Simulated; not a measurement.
# Quasiparticle gap of AlP (zincblende (110) film, 5 layers)

Aim: the quasiparticle gap of AlP (zincblende (110) film, 5 layers), starting from LDA.

Method: LDA, then G0W0 on it, plane waves, PAW.

## Step 1: The starting structure

The cell holds 10 atoms: 5 Al and 5 P. Cell: a = 3.854 Å, b = 5.451 Å, c = 39.200 Å, α = 90.0°, β = 90.0°, γ = 90.0°. It derives from AlP. Vacuum lies along c.

The structure was relaxed with LDA (ions only). The runs that relaxed it are not among those shown. The Coulomb interaction is cut off across the vacuum.

The logs state that the PAW files were generated under PBE.

## Step 2: Bands along the symmetry lines

Levels along a band path and on the mesh show where this functional puts the band edges.

This step: DFT, LDA, plane waves, PAW; PAW set soft_1.

input.yaml reads:

```yaml
crystal:
  lattice:
    - [3.8544390642, 0.0, 0.0]
    - [0.0, 5.451, 0.0]
    - [0.0, 0.0, 39.2]
  atoms:
    - { symbol: Al, position: [0.0, 0.0548400887, 0.4135575912] }
    - { symbol: P, position: [0.5, 0.2577669163, 0.3977603156] }
    - { symbol: Al, position: [0.5, 0.4767593414, 0.4492904226] }
    - { symbol: P, position: [0.0, 0.7266113576, 0.4511947994] }
    - { symbol: Al, position: [0.0, -0.0181244554, 0.5] }
    - { symbol: P, position: [0.5, 0.2361690473, 0.5] }
    - { symbol: Al, position: [0.5, 0.4767593414, 0.5507095774] }
    - { symbol: P, position: [0.0, 0.7266113576, 0.5488052006] }
    - { symbol: Al, position: [0.0, 0.0548400887, 0.5864424088] }
    - { symbol: P, position: [0.5, 0.2577669163, 0.6022396844] }
  periodic: [true, true, false]
kpoints:
  mp_grid: { grid: [6, 4, 1] }
  band_path:
    path: [[0, 0, 0], [0.5, 0, 0], [0.5, 0.5, 0], [0, 0.5, 0], [0, 0, 0]]
    npoints: 10
hamiltonian:
  xc: lda
  pseudopotentials: { kind: paw, paw: { folder: soft_1 }, xc_functional: pbe }
scf:
  occupations: { method: fermi_dirac, width: 0.02 }
  n_extra_bands: 7
output:
  eigenvalues: true
  write_density: true
  write_potential: true
  elf: true
  volumetric_format: npy
```

Launch:

```console
> dft run input.yaml --threads 8 --pin off --max-ram 17510MiB --backend cpu --events-out ev --progress --plain --runs-dir out
```

Numbers of over 12 decimals in the logs are rounded to 6 here.

The program printed:

```text
scf.n_extra_bands = 7 over 20 filled bands (N_el = 40.0): the run solves 27 bands
Engine: dft, aarch64-unknown-linux-gnu
Pseudopotentials: kind: paw
Pseudopotential: Al, paw, valence charge 3, recommended cutoff 420 eV (normal), soft_1/Al.paw
Pseudopotential: P, paw, valence charge 5, recommended cutoff 420 eV (normal), soft_1/P.paw
Functional definition: SPW92
  exchange = slater_x
  correlation = pw_c
Crystal: 10 atoms, lattice volume = 823.613 Å³
Basis set: ecut = 420 eV, 16101 PW (Γ)
Bands: 27, of which v1, the nominal top of the filled ones, is band 20 counted from 1 (19 counted from 0)
Symmetry: 4 space group operations
Space group: Pmm2 (ITA 25), of the structure as read, at distance tolerance 9.4e-5 Å
k-points: 12 of 24 (time reversal used)
Non-local potential: Al, projectors of the file, l = 0: 2, l = 1: 2, l = 2: 1
Non-local potential: P, projectors of the file, l = 0: 2, l = 1: 2, l = 2: 1
PAW form: soft (Blöchl's): semilocal exchange-correlation on the pseudo side does not see the compensation charge
PAW frozen core: Al, regenerated for the run's functional, and the local potential with it (the file was generated under x = pbe(κ = 0.804, μ = 0.219515), c = pbe(β = 0.066725))
PAW frozen core: P, regenerated for the run's functional, and the local potential with it (the file was generated under x = pbe(κ = 0.804, μ = 0.219515), c = pbe(β = 0.066725))
PAW one-centre angular grid: Al, 110 points (default); XC on 64 Gauss nodes
PAW one-centre angular grid: P, 110 points (default); XC on 64 Gauss nodes
Initial density: superposition of atomic densities (neutral atoms: chi_scale 0, normalization atom)
Initial wavefunctions: pseudopotential atomic-orbital guess
Functional: x = slater, c = lda
SCF iter   1: F=—  HF=-6200.322798 eV  |F-HF|=—  |Δ(HF+E_count)|=         —  Δρ=2.44e-2  dr2=8.37e0  ethr=3.10e-3  ⟨swp⟩=14.4  Hψ=2971  notcnv=0
preconditioner: auto → Resta (q_TF=auto, 1.648 Å⁻¹)  ε∞=2.0  [insulator: Δε(μ)=1.774 eV  Ē_g=8.050 eV  σ=0.020 eV  W_gap=1.00  n_scr=56 (ndim 8)  ℏωp=8.2 eV  f_vac=0.685  D(μ)=0.00/eV (n_scr^D=0)  ε∞_Penn≈2.0  vacuum switching on, ρ_ref=4.7e-3 e/Å³]
SCF iter   2: F=—  HF=-6197.593269 eV  |F-HF|=—  |Δ(HF+E_count)|=    2.73e0  Δρ=9.61e-3  dr2=7.75e-1  ethr=3.10e-3  ⟨swp⟩=3.8  Hψ=817  notcnv=0  defer=22
SCF iter   3: F=—  HF=-6197.356072 eV  |F-HF|=—  |Δ(HF+E_count)|=   2.37e-1  Δρ=2.91e-3  dr2=7.08e-2  ethr=1.94e-3  ⟨swp⟩=3.3  Hψ=602  notcnv=0  defer=22
SCF iter   4: F=—  HF=-6197.340198 eV  |F-HF|=—  |Δ(HF+E_count)|=   1.59e-2  Δρ=6.10e-4  dr2=1.37e-2  ethr=1.77e-4  ⟨swp⟩=3.8  Hψ=753  notcnv=0  defer=22
SCF iter   5: F=—  HF=-6197.338439 eV  |F-HF|=—  |Δ(HF+E_count)|=   1.76e-3  Δρ=2.65e-4  dr2=3.12e-3  ethr=3.43e-5  ⟨swp⟩=4.0  Hψ=629  notcnv=0  defer=22
SCF iter   6: F=—  HF=-6197.338060 eV  |F-HF|=—  |Δ(HF+E_count)|=   3.80e-4  Δρ=1.21e-4  dr2=1.23e-4  ethr=7.81e-6  ⟨swp⟩=3.0  Hψ=601  notcnv=0  defer=22
SCF iter   7: F=—  HF=-6197.338115 eV  |F-HF|=—  |Δ(HF+E_count)|=   5.54e-5  Δρ=2.47e-5  dr2=7.98e-6  ethr=3.07e-7  ⟨swp⟩=2.8  Hψ=630  notcnv=0  defer=22
SCF iter   8: F=—  HF=-6197.338016 eV  |F-HF|=—  |Δ(HF+E_count)|=   9.91e-5  Δρ=7.19e-6  dr2=8.11e-7  ethr=1.99e-8  ⟨swp⟩=3.1  Hψ=697  notcnv=0  defer=22
SCF iter   9: F=-6197.338016 eV  HF=-6197.338016 eV  |F-HF|=4.26e-9  |Δ(HF+E_count)|=   4.69e-8  Δρ=1.96e-6  dr2=5.64e-8  ethr=2.50e-10  ⟨swp⟩=18.3  Hψ=1941  notcnv=0
SCF 1 converged in 9 iterations: F = -6197.338016 eV  dr2 = 5.64e-8
  greatest PAW one-centre occupation: 0.790 electrons in one spin orbital (limit 2), on the P atom at site 9 (counted from 0), in its partial waves of l = 0
NSCF: frozen V_eff on 41 k-points
WARN: The output density's exchange-correlation potential varies sharply where the density is thin. Do not read a vacuum level from v_tot or v_xc, or from such a field of the output density. On a cell that repeats whose density bears no net charge and no dipole along the vacuum's axis use v_es (v_loc + v_h of the components); under efield.dipole_correction with no amplitude use v_es + v_field, which holds any externa [...]
SCF converged after 9 iterations
Free energy (F): -6197.338016 eV
Harris-Foulkes:  -6197.338016 eV  (|F-HF|=4.26e-9)
Internal energy: -6197.338016 eV  (E = F + TS)
E sigma→0 (E₀):  -6197.338016 eV
Fermi energy:    -5.414535 eV
--- Per-component energies (eV) ---
  E_band       = -403.815899
  E_kinetic    = 455.446971
  E_local      = -46116.944312  (includes V_loc(G=0)·N_el)
  E_nonlocal   = 223.369355
  E_hartree    = 22772.980796
  E_xc         = -545.610826
  E_vxc        = -450.647662  (∫ρ·V_xc dr)
  E_paw        = -4872.988530  (= ΣΔE_a)
  E_vpaw       = -60.981254  (= ΣTr[D̂ρ^β])
  E_aug_tail   = -0.000018  (compensation charges beyond the density's cutoff)
  E_ewald      = 21885.543208
  E_core_change = 0.865341  (= ΣΔE_core)
  E_smearing   = -0.000000  (= −TS)
  E_closure    = 0.000000  (closes the sum)
  Σ components = -6197.338016   (vs F -6197.338016, Δ=0.00e0)
--- Band table (eV; the first three rows and the last of 12) ---
  k-point 0: bands = [... 16 lower, -6.1971, -6.1487, -6.0953, -5.8874, -4.2155, -3.5107, -3.3893, -2.6685, ... 3 higher]
  k-point 1: bands = [... 16 lower, -6.4626, -6.3360, -6.2895, -5.9694, -3.9001, -3.2714, -3.0747, -2.7806, ... 3 higher]
  k-point 2: bands = [... 16 lower, -6.6940, -6.5576, -6.2673, -6.2463, -3.4036, -3.2927, -3.0096, -2.6060, ... 3 higher]
  k-point 11: bands = [... 16 lower, -7.1469, -6.9338, -6.2573, -6.0254, -3.8792, -3.2003, -2.4225, -2.1830, ... 3 higher]
```

Elapsed: 13 s, on 8 threads of Arm Neoverse V1, shared host; peak memory 1.7 GiB.

Numbers from this step:

- filled bands: 20
- gap: 0.9449 eV
- valence top at: Γ
- conduction bottom at: X
- least direct gap: 1.207 eV
- cell height: 39.2 Å
- thickness between outer atoms: 8.016 Å
- ionisation potential (top face): 5.887 eV
- electron affinity (top face): 4.942 eV

Over mesh and path the gap is 0.945 eV, from k = Γ to k = (0.500, 0.000, 0.000). The least direct gap found is 1.207 eV, at k = (0.500, 0.000, 0.000). The program's warnings for this run: xc potential rough in thin density.

The electronic bands at the labelled points (eV, zero at the top of the highest nominally filled band):

| point | band 17 | band 18 | band 19 | band 20 | band 21 | band 22 | band 23 | band 24 |
| --- | --- | --- | --- | --- | --- | --- | --- | --- |
| Γ | -0.31 | -0.26 | -0.21 | 0.00 | 1.67 | 2.38 | 2.50 | 3.22 |
| halfway | -1.28 | -1.00 | -0.67 | -0.24 | 2.27 | 2.31 | 3.38 | 3.40 |
| X | -1.36 | -1.26 | -0.66 | -0.26 | 0.94 | 1.71 | 2.44 | 2.58 |
| halfway | -1.32 | -1.04 | -0.58 | -0.18 | 1.60 | 1.86 | 3.16 | 3.19 |
| S | -1.26 | -1.05 | -0.37 | -0.14 | 2.01 | 2.69 | 3.46 | 3.70 |
| halfway | -0.95 | -0.81 | -0.49 | -0.13 | 2.66 | 2.81 | 3.84 | 3.86 |
| Y | -0.81 | -0.67 | -0.38 | -0.36 | 2.48 | 2.59 | 2.88 | 3.28 |
| halfway | -0.58 | -0.45 | -0.40 | -0.08 | 1.99 | 2.62 | 2.81 | 3.11 |
| Γ | -0.31 | -0.26 | -0.21 | 0.00 | 1.67 | 2.38 | 2.50 | 3.22 |

Valence density in the cb plane at fractional x = 0.000, with atoms of Al and P within 0.2 Å of it. It is the smooth field of the valence electrons, not physical close to the nuclei.

Values in e/Å³, 8 rows by 16 columns, each cell a mean:
```
0.00 0.00 0.00 0.00 0.00 0.00 0.01 0.06 0.20 0.48 0.42 0.18 0.24 0.44 0.45 0.15
0.00 0.00 0.00 0.00 0.00 0.00 0.00 0.03 0.21 0.61 0.62 0.27 0.35 0.58 0.61 0.14
0.00 0.00 0.00 0.00 0.00 0.00 0.00 0.01 0.12 0.48 0.49 0.15 0.22 0.47 0.47 0.07
0.00 0.00 0.00 0.00 0.00 0.00 0.00 0.01 0.06 0.33 0.31 0.06 0.08 0.37 0.26 0.04
0.00 0.00 0.00 0.00 0.00 0.00 0.01 0.03 0.04 0.08 0.07 0.03 0.04 0.08 0.07 0.04
0.00 0.00 0.00 0.00 0.00 0.00 0.01 0.07 0.10 0.06 0.04 0.06 0.06 0.04 0.07 0.11
0.00 0.00 0.00 0.00 0.00 0.00 0.02 0.12 0.13 0.09 0.06 0.14 0.12 0.05 0.10 0.14
0.00 0.00 0.00 0.00 0.00 0.00 0.02 0.09 0.07 0.16 0.13 0.11 0.13 0.13 0.15 0.08
```
Columns run along c (16.0 Å, from fractional 0.20 to 0.61 of the cell), rows up along b (5.5 Å). Atoms in or near the plane, at fractional coordinates: Al at (0.41, 0.05), P at (0.45, 0.73), Al at (0.50, 0.98), P at (0.55, 0.73), Al at (0.59, 0.05).

ELF in the cb plane at fractional x = 0.000, with atoms of Al and P within 0.2 Å of it. It is the smooth field of the valence electrons, not physical close to the nuclei.

Ten even steps from '0' (0.00) to '9' (0.93), each cell a mean:
```
00000000000000000002222379988872205887898522
00000000000000000001236999989996149998899974
00000000000000000000136899626998469983389974
00000000000000000000025787102886348850058863
00000000000000000000002577313774126751167631
00000000000000000000000257877752013677776310
00000000000000000000000025777520001367763100
00000000000000000000000001343100000124421000
00000000000000000000000000110000000001100000
00000000000000000000111211000000110000011221
00000000000000000001233332100012221100123333
00000000000000000002331112210123332100121112
00000000000000000012320302322221112222330220
00000000000000000012311215655530201455663120
```
Columns run along c (16.0 Å, from fractional 0.20 to 0.61 of the cell), rows up along b (5.5 Å). Atoms in or near the plane, at fractional coordinates: Al at (0.41, 0.05), P at (0.45, 0.73), Al at (0.50, 0.98), P at (0.55, 0.73), Al at (0.59, 0.05).

(Continued in part 2 of 2.)

[Paths, hosts, dates, memory and timing lines, banners, echoed tables and standing remarks are left out of the program output.]

[Logs are printed without paths, hosts, clocks, repeated set-up lines and the standing remarks that a program may print on its own settings, such as how far it seeks lower states.]

[Runs of the session that timed out or met a known fault of the program may be left out.]

[Cells called generated may have been cut or substituted from an entry of the Crystallography Open Database or the Materials Project.]

[Hosts, paths, dates, database ids (printed as entryN), source tags and the programs' standing remarks are cut or masked in the printed files.]
